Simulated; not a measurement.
# NaI (model cell, started as CsCl type): phonon inputs changed, part 2 of 3

Wanted: the effect of changed and faulty phonon settings on NaI (model cell, started as CsCl type).

DFT PBEsol, scalar-relativistic, plane waves, PAW.

So far, highest frequency on the path or at a solved wavevector (cm⁻¹): step 3 (phonons on a q mesh) 166.

The structure was built from a prototype and need not be the compound's stable phase.

**4. Test: a typed displacement of 0.3 Å**

The change under test: a typed displacement of 0.3 Å. A short step drowns in force noise and a long one picks up anharmonic terms. Against the base run the input also has finite displacements, to which this key belongs, in place of linear response, in the unit cell, no typed dielectric and Born tensors and a cap on SCF iterations.

The input, input.yaml:

```yaml
crystal:
  lattice:
    - [3.987300671, 0.0, 0.0]
    - [0.0, 3.987300671, 0.0]
    - [0.0, 0.0, 3.987300671]
  atoms:
    - { symbol: Na, position: [0.0, 0.0, 0.0] }
    - { symbol: I, position: [0.5, 0.5, 0.5] }
kpoints:
  mp_grid: { grid: [8, 8, 8] }
hamiltonian:
  xc: pbesol
scf:
  occupations: { method: fixed }
  max_iter: 60
output:
  eigenvalues: true
phonons:
  method: fd
  supercell: [1, 1, 1]
  amplitude: 0.3
```

Launch:

```
$ dft run input.yaml --threads 4 --pin off --max-ram 7168MiB --backend cpu --events-out ev --progress --plain --runs-dir out
```

Numbers of over 12 decimals in the logs are rounded to 6 here.

What it wrote:

```text
[...]
Crystal: 2 atoms, lattice volume = 63.392 Å³
Basis set: ecut = 420 eV, 1237 PW (Γ), exchange–correlation on 54×54×54 points (8 copies of the dense FFT grid, shifted against one another)
Bands: 17, of which v1, the nominal top of the filled ones, is band 13 counted from 1 (12 counted from 0)
Symmetry: 48 space group operations
k-points: 35 of 512
[...]
SCF iter   1: F=—  HF=-8910.410311 eV  |F-HF|=—  |Δ(HF+E_count)|=         —  Δρ=1.93e-3  dr2=1.27e-3  ethr=1.77e-3  ⟨swp⟩=5.0  Hψ=2629  notcnv=0  defer=61
[...]
SCF iter   8: F=-8910.408548 eV  HF=-8910.408548 eV  |F-HF|=5.82e-11  |Δ(HF+E_count)|=  9.28e-11  Δρ=3.57e-7  dr2=1.24e-10  ethr=3.85e-12  ⟨swp⟩=7.8  Hψ=2906  notcnv=0
SCF 1 converged in 8 iterations: F = -8910.408548 eV  dr2 = 1.24e-10
[...]
WARN: the harmonic batch is taken at displacements of 0.15 Å and a dr2 threshold of 1.0e-9 eV from here on, in place of the typed 0.3 Å and 1.0e-9 eV, a step that its levels, its solves or its constants may not bear out (scf.occupations.method, Limitations)
SCF iter   1: F=—  HF=-8910.410311 eV  |F-HF|=—  |Δ(HF+E_count)|=         —  Δρ=1.93e-3  dr2=1.27e-3  ethr=1.77e-3  ⟨swp⟩=5.0  Hψ=2629  notcnv=0  defer=61
[...]
SCF iter   8: F=-8910.408548 eV  HF=-8910.408548 eV  |F-HF|=5.82e-11  |Δ(HF+E_count)|=  9.28e-11  Δρ=3.57e-7  dr2=1.24e-10  ethr=3.85e-12  ⟨swp⟩=7.8  Hψ=2906  notcnv=0
SCF 2 converged in 8 iterations: F = -8910.408548 eV  dr2 = 1.24e-10
Symmetry: 6 space group operations
k-points: 65 of 512 (time reversal used)
[...]
iter 1 solved again at ethr=2.92e-4 eV; its pass at ethr=3.10e-3 eV (dr2=7.59e-2 eV) is discarded
[...]
SCF iter   9: F=-8910.406077 eV  HF=-8910.406077 eV  |F-HF|=7.28e-12  |Δ(HF+E_count)|=  1.40e-10  Δρ=1.35e-7  dr2=1.09e-11  ethr=1.00e-12  ⟨swp⟩=4.8  Hψ=3873  notcnv=0
SCF 3 converged in 9 iterations: F = -8910.406077 eV  dr2 = 1.09e-11
[...]
SCF iter   8: F=-8910.406077 eV  HF=-8910.406077 eV  |F-HF|=3.64e-12  |Δ(HF+E_count)|=  6.15e-10  Δρ=2.39e-7  dr2=2.37e-11  ethr=1.00e-12  ⟨swp⟩=5.0  Hψ=4167  notcnv=0
SCF 4 converged in 8 iterations: F = -8910.406077 eV  dr2 = 2.37e-11
the harmonic batch is solved at displacements of 0.075 Å and a dr2 threshold of 1.0e-9 eV too, to whose constants those of 0.15 Å and 1.0e-9 eV are held (scf.occupations.method, Limitations)
SCF iter   1: F=—  HF=-8910.410311 eV  |F-HF|=—  |Δ(HF+E_count)|=         —  Δρ=1.93e-3  dr2=1.27e-3  ethr=1.77e-3  ⟨swp⟩=5.0  Hψ=2629  notcnv=0  defer=61
[...]
SCF iter   8: F=-8910.408548 eV  HF=-8910.408548 eV  |F-HF|=5.82e-11  |Δ(HF+E_count)|=  9.28e-11  Δρ=3.57e-7  dr2=1.24e-10  ethr=3.85e-12  ⟨swp⟩=7.8  Hψ=2906  notcnv=0
SCF 5 converged in 8 iterations: F = -8910.408548 eV  dr2 = 1.24e-10
[...]
SCF iter   8: F=-8910.407965 eV  HF=-8910.407965 eV  |F-HF|=2.18e-11  |Δ(HF+E_count)|=  7.28e-11  Δρ=2.57e-7  dr2=3.19e-11  ethr=1.00e-12  ⟨swp⟩=5.0  Hψ=4349  notcnv=0
SCF 6 converged in 8 iterations: F = -8910.407965 eV  dr2 = 3.19e-11
[...]
SCF iter   8: F=-8910.407965 eV  HF=-8910.407965 eV  |F-HF|=1.27e-11  |Δ(HF+E_count)|=  7.82e-11  Δρ=2.00e-7  dr2=1.96e-11  ethr=1.00e-12  ⟨swp⟩=4.9  Hψ=3940  notcnv=0
SCF 7 converged in 8 iterations: F = -8910.407965 eV  dr2 = 1.96e-11
the harmonic batch is taken at displacements of 0.075 Å and a dr2 threshold of 1.0e-9 eV from here on, in place of 0.15 Å and 1.0e-9 eV, a step that its levels, its solves or its constants may not bear out (scf.occupations.method, Limitations); of what is allowed (1 % of a squared frequency or a pattern's product, and what the solves leave) the two part by 10.70
[...]
SCF iter   1: F=—  HF=-8910.410311 eV  |F-HF|=—  |Δ(HF+E_count)|=         —  Δρ=1.93e-3  dr2=1.27e-3  ethr=1.77e-3  ⟨swp⟩=5.0  Hψ=2629  notcnv=0  defer=61
[...]
SCF iter   8: F=-8910.408548 eV  HF=-8910.408548 eV  |F-HF|=5.82e-11  |Δ(HF+E_count)|=  9.28e-11  Δρ=3.57e-7  dr2=1.24e-10  ethr=3.85e-12  ⟨swp⟩=7.8  Hψ=2906  notcnv=0
SCF 8 converged in 8 iterations: F = -8910.408548 eV  dr2 = 1.24e-10
[...]
SCF iter   8: F=-8910.408404 eV  HF=-8910.408404 eV  |F-HF|=3.09e-11  |Δ(HF+E_count)|=  7.64e-11  Δρ=2.85e-7  dr2=4.99e-11  ethr=1.00e-12  ⟨swp⟩=5.0  Hψ=4165  notcnv=0
SCF 9 converged in 8 iterations: F = -8910.408404 eV  dr2 = 4.99e-11
[...]
SCF iter   7: F=-8910.408404 eV  HF=-8910.408404 eV  |F-HF|=3.64e-12  |Δ(HF+E_count)|=  5.02e-10  Δρ=3.35e-7  dr2=5.94e-11  ethr=1.00e-12  ⟨swp⟩=5.2  Hψ=4374  notcnv=0
SCF 10 converged in 7 iterations: F = -8910.408404 eV  dr2 = 5.94e-11
[...]
SCF iter   1: F=—  HF=-8910.410311 eV  |F-HF|=—  |Δ(HF+E_count)|=         —  Δρ=1.93e-3  dr2=1.27e-3  ethr=1.77e-3  ⟨swp⟩=5.0  Hψ=2629  notcnv=0  defer=61
[...]
SCF iter   8: F=-8910.408548 eV  HF=-8910.408548 eV  |F-HF|=5.82e-11  |Δ(HF+E_count)|=  9.28e-11  Δρ=3.57e-7  dr2=1.24e-10  ethr=3.85e-12  ⟨swp⟩=7.8  Hψ=2906  notcnv=0
SCF 11 converged in 8 iterations: F = -8910.408548 eV  dr2 = 1.24e-10
[...]
SCF iter   7: F=-8910.408512 eV  HF=-8910.408512 eV  |F-HF|=2.00e-11  |Δ(HF+E_count)|=  2.00e-11  Δρ=3.69e-7  dr2=6.61e-11  ethr=1.00e-12  ⟨swp⟩=3.9  Hψ=4770  notcnv=0
SCF 12 converged in 7 iterations: F = -8910.408512 eV  dr2 = 6.61e-11
[...]
SCF iter   7: F=-8910.408512 eV  HF=-8910.408512 eV  |F-HF|=1.82e-12  |Δ(HF+E_count)|=  1.07e-10  Δρ=1.50e-7  dr2=1.32e-11  ethr=1.00e-12  ⟨swp⟩=5.0  Hψ=4230  notcnv=0
SCF 13 converged in 7 iterations: F = -8910.408512 eV  dr2 = 1.32e-11
[...]
SCF converged after 8 iterations
Free energy (F): -8910.408548 eV
[...]
Internal energy: -8910.408548 eV  (E = F + TS)
E sigma→0 (E₀):  -8910.408548 eV
Fermi energy:    4.568351 eV
[...]
--- Band table (eV; the first three rows and the last of 35) ---
  k-point 0: bands = [... 9 lower, -7.4583, 3.8614, 3.8614, 3.8614, 6.8357, 9.9818, 9.9818, 15.9362]
  k-point 1: bands = [... 9 lower, -7.4091, 3.2236, 3.9090, 3.9090, 7.3046, 10.1137, 10.5110, 14.9016]
  k-point 2: bands = [... 9 lower, -7.2844, 2.1575, 4.0292, 4.0292, 8.0361, 10.5010, 11.5186, 13.6604]
  k-point 34: bands = [... 9 lower, -6.4716, 2.3017, 2.3017, 2.3017, 8.5848, 8.5848, 8.5848, 11.2703]
--- Phonons: 2 displaced members + reference (amplitude 0.01875 Å, Σ member SCF iterations 14) ---
  symmetry images taken by strict's conditions (phonons.symmetry_images: auto; settled by no image being taken that strict refuses)
  ASR residual: 5.312e-4 → 0.000e0 eV/Å²; symmetrization residual: 2.220e-4 eV/Å²
  largest component of a force at the reference: 8.4e-30 eV/Å
  ASR residual per site (eV/Å²): 4.36e-4 5.31e-4
  Γ frequencies (cm⁻¹): 0.00 0.00 0.00 53.27 53.27 53.27
[...]
zero-point energy: 0.012791 eV/cell   skipped modes (ω ≤ 0): 3   left out of the sums: 1.22e-4 of the cell's modes: C_V's classical limit lies that fraction below 3 k_B per atom; for a crystal, a wire or a layer, F and S can be off by more, and a phonons.interpolated_qmesh denser along its periods is the remedy for the sampling
```

Elapsed: 11 s, on 4 threads of Intel Xeon Platinum 8375C at 2.90GHz (Ice Lake), shared host; peak memory 0.48 GiB.

Numbers from this step:

```
sum-rule residual before enforcement                    : 5.31e-4 eV/Å²
highest optical mode at the zone centre (no LO-TO term) : 53.27 cm⁻¹
lowest optical zone-centre mode                         : 53.27 cm⁻¹
```

Without the LO-TO term. Patterns of degenerate modes are one choice out of their space. The modes at Γ (shares of kinetic energy by element, %):

```
mode  frequency (cm⁻¹)  symmetry  Na %  I %
   1               0.0  acoustic    15   85
   2               0.0  acoustic    15   85
   3               0.0  acoustic    15   85
   4              53.3       T1u    85   15
   5              53.3       T1u    85   15
   6              53.3       T1u    85   15
```

With finite displacements and a typed displacement of 0.3 Å in place of linear response, the modes at Γ move by less than 0.1 cm⁻¹. The program judged the typed step too long and went on with 0.01875 Å, as its log says.

**5. Test: spin polarisation on**

The change under test: spin polarisation on. A non-magnetic cell should fall back to the same result. Against the base run the input also has no typed dielectric and Born tensors, no q mesh and Gaussian smearing of 0.05 eV.

The input, input.yaml:

```yaml
crystal:
  lattice:
    - [3.987300671, 0.0, 0.0]
    - [0.0, 3.987300671, 0.0]
    - [0.0, 0.0, 3.987300671]
  atoms:
    - { symbol: Na, position: [0.0, 0.0, 0.0], spin: 1.0 }
    - { symbol: I, position: [0.5, 0.5, 0.5] }
kpoints:
  mp_grid: { grid: [8, 8, 8] }
hamiltonian:
  xc: pbesol
scf:
  occupations: { method: gaussian, width: 0.05 }
output:
  eigenvalues: true
  populations: true
magnetization:
  spin_polarized: true
phonons:
  method: dfpt
```

What it wrote:

```text
[...]
Crystal: 2 atoms, lattice volume = 63.392 Å³
Basis set: ecut = 420 eV, 1237 PW (Γ), exchange–correlation on 54×54×54 points (8 copies of the dense FFT grid, shifted against one another)
Bands: 18, of which v1, the nominal top of the filled ones, is band 13 counted from 1 (12 counted from 0)
Symmetry: 48 space group operations
[...]
k-points: 35 of 512
[...]
Starting moments: Σ|m| = 1 μB on 1 of 2 sites
[...]
SCF 1 converged in 11 iterations: F = -8910.408548 eV  dr2 = 1.24e-9
[...]
Bands: 17, of which v1, the nominal top of the filled ones, is band 13 counted from 1 (12 counted from 0)
k-points: 75 of 512 (irreducible under 8 space group operations, time reversal used)
[...]
Stability of the state it starts from, as read at its close in the collinear treatment: not read negative (Ritz values of 1 − χ₀K, real part plus size of imaginary part, from 0.87 to 0.95, by its mixing steps under the symmetry group of the SCF that read it); its run was given moments
[...]
SCF iter   1: F=—  HF=-8910.408547 eV  |F-HF|=—  |Δ(HF+E_count)|=         —  Δρ=1.83e-6 (↑1.83e-6 ↓1.83e-6)  dr2=6.14e-9  dr2_m=0.00e0  M=0.000 μB ∫|m|=0.000 μB  β_m=0.30  ethr=1.75e-6  ⟨swp⟩=2.9  Hψ=10072  notcnv=0
eigensolver tolerance schedule: the retry pair's looser diagonalisation over-reported the residual by 74294.78 of it (diagonalisation noise at an unbounded share of the residual, at the tolerance the schedule requests for it); recorded, not acted on — ethr = c·dr2/N_el stays at c = 1.0e-1
[...]
spin=Collinear: Resta preconditioning applied to the charge; magnetization (m = ρ↑ − ρ↓) channel mixes plain (no charge-response kernel on spin).
SCF iter   2: F=—  HF=-8910.408548 eV  |F-HF|=—  |Δ(HF+E_count)|=   1.11e-6  Δρ=5.59e-7 (↑5.59e-7 ↓5.59e-7)  dr2=1.98e-9  dr2_m=0.00e0  M=0.000 μB ∫|m|=0.000 μB  β_m=0.27  ethr=2.36e-11  ⟨swp⟩=3.9  Hψ=3007  notcnv=0
[...]
SCF iter   5: F=-8910.408548 eV  HF=-8910.408548 eV  |F-HF|=3.64e-12  |Δ(HF+E_count)|=  2.36e-11  Δρ=3.46e-8 (↑3.46e-8 ↓3.46e-8)  dr2=2.29e-12  dr2_m=0.00e0  M=0.000 μB ∫|m|=0.000 μB  ethr=1.00e-12  ⟨swp⟩=6.5  Hψ=5833  notcnv=0
SCF 2 converged in 5 iterations: F = -8910.408548 eV  dr2 = 2.29e-12
[...]
SCF converged after 5 iterations
Magnetization: 0.0000 μB (13.0000 up, 13.0000 down)
Absolute magnetization: 0.0000 μB (∫|ρ↑−ρ↓|)
[...]
Per-site moments (μB) at R_I (Å): [(0.0, 1.424405), (0.0, 1.424405)]
Free energy (F): -8910.408548 eV
[...]
Internal energy: -8910.408548 eV  (E = F + TS)
E sigma→0 (E₀):  -8910.408548 eV
Fermi energy:    5.702616 eV
[...]
--- Band table (eV; the first three rows and the last of 150) ---
  k-point 0 ↑: bands = [... 9 lower, -7.4583, 3.8615, 3.8615, 3.8615, 6.8357, 9.9818, 9.9818, 15.9362]
  k-point 1 ↑: bands = [... 9 lower, -7.4091, 3.2236, 3.9090, 3.9090, 7.3046, 10.1137, 10.5110, 14.9016]
  k-point 2 ↑: bands = [... 9 lower, -7.2844, 2.1575, 4.0292, 4.0292, 8.0361, 10.5010, 11.5186, 13.6604]
  k-point 74 ↓: bands = [... 9 lower, -6.4716, 2.3017, 2.3017, 2.3017, 8.5848, 8.5848, 8.5848, 11.2703]
[...]
ASR residual: 9.032e-5 → 0.000e0 eV/Å²; symmetrization residual: 6.036e-7 eV/Å²
  ASR residual per site (eV/Å²): 9.03e-5 2.35e-5
  Γ frequencies (cm⁻¹): 0.00 0.00 0.00 53.25 53.25 53.25
  non-analytic LO–TO correction: not included (Born effective charges unavailable; polar crystals: no LO–TO splitting at Γ)
--- Löwdin populations: 2 sites ---
  site symbol       q [e]    m [muB]
     0     Na      8.3580     0.0000
     1      I     17.5825     0.0000
  spilling = 0.002292 (of n_electrons = 26.000000)
```

The job ended after 8.5 s (4 threads; peak memory 0.73 GiB; 29 s of CPU time).

This step gave:

| Quantity | Value |
| --- | --- |
| gap by spin | 2.267, 2.267 eV |
| sum-rule residual before enforcement | 9.03e-5 eV/Å² |
| highest optical mode at the zone centre (no LO-TO term) | 53.25 cm⁻¹ |
| lowest optical zone-centre mode | 53.25 cm⁻¹ |

Without the LO-TO term. Patterns of degenerate modes are one choice out of their space. Modes at Γ, with each element's share of the kinetic energy:

```
mode  frequency (cm⁻¹)  symmetry  Na %  I %
   1               0.0  acoustic    15   85
   2               0.0  acoustic    15   85
   3               0.0  acoustic    15   85
   4              53.2       T1u    85   15
   5              53.2       T1u    85   15
   6              53.2       T1u    85   15
```

With spin polarisation on the modes at Γ move by less than 0.1 cm⁻¹.

(Part 2 of 3 ends here.)

[Logs are printed without paths, hosts, clocks, repeated set-up lines and the standing remarks that a program may print on its own settings, such as how far it seeks lower states.]

[Hosts, paths, dates, database ids (printed as entryN), source tags and the programs' standing remarks are cut or masked in the printed files.]
